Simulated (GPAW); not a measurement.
# A 4-layer slab of Na(111): converging a work function, part 2 of 3

How do cutoff, mesh, smearing and the dipole layer change the work function of a 4-layer slab of Na(111)?

GPAW 26.7.0; GPAW, PAW setups; slab in vacuum.

So far, upper work function (eV): step 2 (relaxing the atoms) 2.70; step 3 (plane waves, PBE) 2.70.

## Step 6: Cutoff 700: ecut = 700

Contents of run.py:

```python
import json
import numpy as np
from ase import Atoms
from gpaw import GPAW, PW

slab = Atoms(
    ['Na', 'Na', 'Na', 'Na'],
    positions=[
        [0.00000, 0.00000, 9.00000],
        [2.99106, 1.72689, 10.22110],
        [5.98212, 3.45378, 10.94311],
        [-0.00000, 0.00000, 12.33143]],
    cell=[[5.98212, 0.0, 0.0], [2.99106, 5.18067, 0.0], [0.0, 0.0, 21.66329]],
    pbc=[True, True, False])

slab.calc = GPAW(mode=PW(700), xc='PBE', kpts={'size': (6, 6, 1), 'gamma': True},
                 occupations={'name': 'fermi-dirac', 'width': 0.1}, nbands='140%',
                 convergence={'density': 1e-05}, maxiter=200,
                 poissonsolver={'dipolelayer': 'xy'},
                 symmetry={'tolerance': 1e-3}, txt='slab.txt')
result = {}
energy = slab.get_potential_energy()
fermi = slab.calc.get_fermi_level()
v = slab.calc.get_electrostatic_potential().mean((0, 1)) - fermi
n = slab.calc.get_pseudo_density().mean((0, 1))
L = slab.cell[2, 2]
z = np.arange(len(v)) * L / len(v)
low, high = slab.positions[:, 2].min(), slab.positions[:, 2].max()
below, above = np.interp([low - 6.8, high + 6.8], z, v)
slopes = [np.interp(x, z, np.gradient(v, z)) for x in (low - 6.8, high + 6.8)]
eps = np.array([[slab.calc.get_eigenvalues(k, s) for k in range(len(slab.calc.get_ibz_k_points()))]
                for s in range(slab.calc.get_number_of_spins())]) - fermi
top, bottom = eps[eps < 0].max(), eps[eps > 0].min()
dipole = slab.get_dipole_moment()[2]
print(f'energy {energy:.4f} eV, Fermi level {fermi:.4f} eV, dipole {dipole:.5f} e A')
print(f'potential 6.8 A off the faces, from the Fermi level: lower {below:.4f} eV, upper {above:.4f} eV')
print(f'slope of the potential there: lower {slopes[0]:.5f}, upper {slopes[1]:.5f} eV/A')
print(f'nearest levels on the mesh: {top:.4f} and {bottom:.4f} eV')
print('magnetic moment', round(slab.get_magnetic_moment(), 3))
result.update(energy=energy, fermi=fermi, dipole=dipole, below=below, above=above, slopes=slopes, edges=[top, bottom],
              z=z.tolist(), v=v.tolist(), n=n.tolist(), positions=slab.positions.tolist(),
              forces=slab.get_forces(apply_constraint=False).tolist(), moments=slab.get_magnetic_moments().tolist())
json.dump(result, open('result.json', 'w'))
```

Run with:

```
$ OMP_NUM_THREADS=1 OPENBLAS_NUM_THREADS=1 python run.py
```

Run time: 1.7 min. Hardware: 1 thread of Arm Neoverse V1, shared host; peak memory 0.57 GiB.

This step gave:

```
dipole along the normal                    : 0.007502 e·Å
levels nearest the Fermi level on the mesh : -0.05728, 0.07710 eV from the Fermi level
lower work function                        : 2.742 eV
```

Electrostatic potential energy of an electron (without an applied field's), less the Fermi level, planar mean against z:

z (Å), electrostatic potential energy of an electron (without an applied field's), less the Fermi level, planar mean (eV) and a bar from the least value:
```
      0.0       2.72 ##############################
      0.5       2.74 ##############################
      1.0       2.74 ##############################
      1.5       2.74 ##############################
      2.0       2.74 ##############################
      2.5       2.74 ##############################
      3.0       2.74 ##############################
      3.5       2.74 ##############################
      4.0       2.74 ##############################
      4.5       2.74 ##############################
      5.0       2.74 ##############################
      5.5       2.73 ##############################
      6.0       2.71 ##############################
      6.5       2.66 #############################
      7.0       2.56 #############################
      7.5       2.34 ###########################
      8.0       1.87 ########################
      8.5       0.85 ################
      9.0      -0.38 #######
      9.5      -0.22 ########
     10.0      -0.86 ###
     10.5      -1.33 
     11.0      -1.02 ##
     11.5       0.06 ##########
     12.0      -0.03 ##########
     12.5       0.01 ##########
     13.0       1.30 ###################
     13.5       2.05 #########################
     14.0       2.40 ###########################
     14.5       2.56 #############################
     15.0       2.64 #############################
     15.5       2.67 #############################
     16.0       2.69 ##############################
     16.5       2.69 ##############################
     17.0       2.70 ##############################
     17.5       2.70 ##############################
     18.0       2.70 ##############################
     18.5       2.70 ##############################
     19.0       2.70 ##############################
     19.5       2.70 ##############################
     20.0       2.70 ##############################
     20.5       2.70 ##############################
     21.0       2.70 ##############################
     21.5       2.71 ##############################
```

The pseudo valence density, planar mean oscillates, so the rows of the table below give means over windows of 1 Å about each position, cut where the curve ends. Its maxima inside the range that stand out by 2 % of the span (Å: e/Å³): 9.0: 0.290, 10.3: 0.317, 10.9: 0.317, 12.4: 0.287. Its minima: 9.6: 0.0862, 10.6: 0.264, 11.7: 0.0642.

The pseudo valence density, planar mean by z; means over each step:

```
z (Å)  pseudo valence density, planar mean (e/Å³)
    4                                      2.0e-5
    5                                      1.1e-4
    6                                      6.0e-4
    7                                     0.00281
    8                                      0.0195
    9                                       0.195
   10                                       0.210
   11                                       0.237
   12                                       0.166
   13                                      0.0668
   14                                     0.00428
   15                                      9.9e-4
   16                                      2.0e-4
   17                                      3.6e-5
   18                                      6.2e-6
```

Force by atom:

```
atom  x (eV/Å)  y (eV/Å)  z (eV/Å)    size
 Na1    0.0000    0.0000   -0.0724  0.0724
 Na2    0.0000    0.0000    0.0738  0.0738
 Na3    0.0000    0.0000   -0.0423  0.0423
 Na4    0.0000    0.0000    0.0409  0.0409
```

The upper face's work function is 2.698 eV, against 2.698 eV in the first plane-wave PBE run at this geometry.

## Step 7: K mesh 2×2

The mesh in the plane samples the bands: a metal's Fermi level needs it dense, and band edges must lie on it.

run.py, as its differences from that of step 6:

```diff
@@ -15,3 +15,3 @@
 
-slab.calc = GPAW(mode=PW(700), xc='PBE', kpts={'size': (6, 6, 1), 'gamma': True},
+slab.calc = GPAW(mode=PW(400), xc='PBE', kpts={'size': (2, 2, 1), 'gamma': True},
                  occupations={'name': 'fermi-dirac', 'width': 0.1}, nbands='140%',
```

The job ended after 16 s (1 thread; peak memory 0.25 GiB).

The run finished with changed settings (kpts = [2, 2]); it serves as a test.

Side by side:

```
                     quantity   this run  sound run  difference
dipole along the normal (e·Å)  0.0096429  0.0074989     0.00214
     upper work function (eV)     2.4784     2.6983      -0.220
     lower work function (eV)     2.5352     2.7426      -0.207
```

One result that differs is the upper work function, 2.48 eV against 2.70 eV.

## Step 8: K mesh 4×4

run.py, as its differences from that of step 7:

```diff
@@ -15,3 +15,3 @@
 
-slab.calc = GPAW(mode=PW(400), xc='PBE', kpts={'size': (2, 2, 1), 'gamma': True},
+slab.calc = GPAW(mode=PW(400), xc='PBE', kpts={'size': (4, 4, 1), 'gamma': True},
                  occupations={'name': 'fermi-dirac', 'width': 0.1}, nbands='140%',
```

Run time: 25 s. Hardware: 1 thread; peak memory 0.27 GiB.

The run finished with changed settings (kpts = [4, 4]); it serves as a test.

The two runs compared:

```
                     quantity   this run  sound run  difference
dipole along the normal (e·Å)  0.0073130  0.0074989     -1.9e-4
     upper work function (eV)     2.7539     2.6983      0.0556
     lower work function (eV)     2.7971     2.7426      0.0545
```

One result that differs is the upper work function, 2.75 eV against 2.70 eV.

## Step 9: K mesh 9×9: kpts = [9, 9]

run.py, as its differences from that of step 8:

```diff
@@ -15,3 +15,3 @@
 
-slab.calc = GPAW(mode=PW(400), xc='PBE', kpts={'size': (4, 4, 1), 'gamma': True},
+slab.calc = GPAW(mode=PW(400), xc='PBE', kpts={'size': (9, 9, 1), 'gamma': True},
                  occupations={'name': 'fermi-dirac', 'width': 0.1}, nbands='140%',
```

The job ended after 65 s (1 thread; peak memory 0.32 GiB).

Numbers from this step:

```
dipole along the normal                    : 0.007494 e·Å
levels nearest the Fermi level on the mesh : -0.06474, 0.03961 eV from the Fermi level
upper work function                        : 2.690 eV
lower work function                        : 2.735 eV
```

Table of electrostatic potential energy of an electron (without an applied field's), less the Fermi level, planar mean by z:

```
z (Å)  electrostatic potential energy of an electron (without an applied field's), less the Fermi level, planar mean (eV)
  0.0                                                                                                                2.71
  0.5                                                                                                                2.73
  1.0                                                                                                                2.73
  1.5                                                                                                                2.73
  2.0                                                                                                                2.73
  2.5                                                                                                                2.73
  3.0                                                                                                                2.73
  3.5                                                                                                                2.73
  4.0                                                                                                                2.73
  4.5                                                                                                                2.73
  5.0                                                                                                                2.73
  5.5                                                                                                                2.72
  6.0                                                                                                                2.70
  6.5                                                                                                                2.66
  7.0                                                                                                                2.56
  7.5                                                                                                                2.33
  8.0                                                                                                                1.86
  8.5                                                                                                               0.837
  9.0                                                                                                              -0.389
  9.5                                                                                                              -0.232
 10.0                                                                                                              -0.866
 10.5                                                                                                               -1.34
 11.0                                                                                                               -1.02
 11.5                                                                                                              0.0527
 12.0                                                                                                             -0.0399
 12.5                                                                                                              0.0108
 13.0                                                                                                                1.29
 13.5                                                                                                                2.04
 14.0                                                                                                                2.39
 14.5                                                                                                                2.56
 15.0                                                                                                                2.63
 15.5                                                                                                                2.67
 16.0                                                                                                                2.68
 16.5                                                                                                                2.69
 17.0                                                                                                                2.69
 17.5                                                                                                                2.69
 18.0                                                                                                                2.69
 18.5                                                                                                                2.69
 19.0                                                                                                                2.69
 19.5                                                                                                                2.69
 20.0                                                                                                                2.69
 20.5                                                                                                                2.69
 21.0                                                                                                                2.69
 21.5                                                                                                                2.70
```

The upper face's work function is 2.690 eV, against 2.698 eV in the first plane-wave PBE run at this geometry.

## Step 10: Scheme Fermi-Dirac, smearing 0.01

Smearing changes the occupations near the Fermi level, and with them the level itself. Smearing helps the SCF of a metal converge, but it blurs occupations at band edges near the Fermi level.

run.py, as its differences from that of step 9:

```diff
@@ -15,4 +15,4 @@
 
-slab.calc = GPAW(mode=PW(400), xc='PBE', kpts={'size': (9, 9, 1), 'gamma': True},
-                 occupations={'name': 'fermi-dirac', 'width': 0.1}, nbands='140%',
+slab.calc = GPAW(mode=PW(400), xc='PBE', kpts={'size': (6, 6, 1), 'gamma': True},
+                 occupations={'name': 'fermi-dirac', 'width': 0.01}, nbands='140%',
                  convergence={'density': 1e-05}, maxiter=200,
```

Elapsed: 39 s, on 1 thread; peak memory 0.29 GiB.

This step gave:

* dipole along the normal: 0.007534 e·Å
* levels nearest the Fermi level on the mesh: -0.007991, 0.1258 eV from the Fermi level
* upper work function: 2.745 eV
* lower work function: 2.789 eV

Table of electrostatic potential energy of an electron (without an applied field's), less the Fermi level, planar mean by z:

```
z (Å)  electrostatic potential energy of an electron (without an applied field's), less the Fermi level, planar mean (eV)
    0                                                                                                                2.77
    1                                                                                                                2.79
    2                                                                                                                2.79
    3                                                                                                                2.79
    4                                                                                                                2.79
    5                                                                                                                2.78
    6                                                                                                                2.76
    7                                                                                                                2.61
    8                                                                                                                1.92
    9                                                                                                              -0.331
   10                                                                                                              -0.809
   11                                                                                                              -0.960
   12                                                                                                              0.0165
   13                                                                                                                1.35
   14                                                                                                                2.44
   15                                                                                                                2.69
   16                                                                                                                2.73
   17                                                                                                                2.74
   18                                                                                                                2.74
   19                                                                                                                2.74
   20                                                                                                                2.74
   21                                                                                                                2.74
```

The upper face's work function is 2.745 eV, against 2.698 eV in the first plane-wave PBE run at this geometry.

(Part 2 of 3 ends here.)

[Logs are printed without paths, hosts, clocks, repeated set-up lines and the standing remarks that a program may print on its own settings, such as how far it seeks lower states.]

[Hosts, paths, dates, database ids (printed as entryN), source tags and the programs' standing remarks are cut or masked in the printed files.]
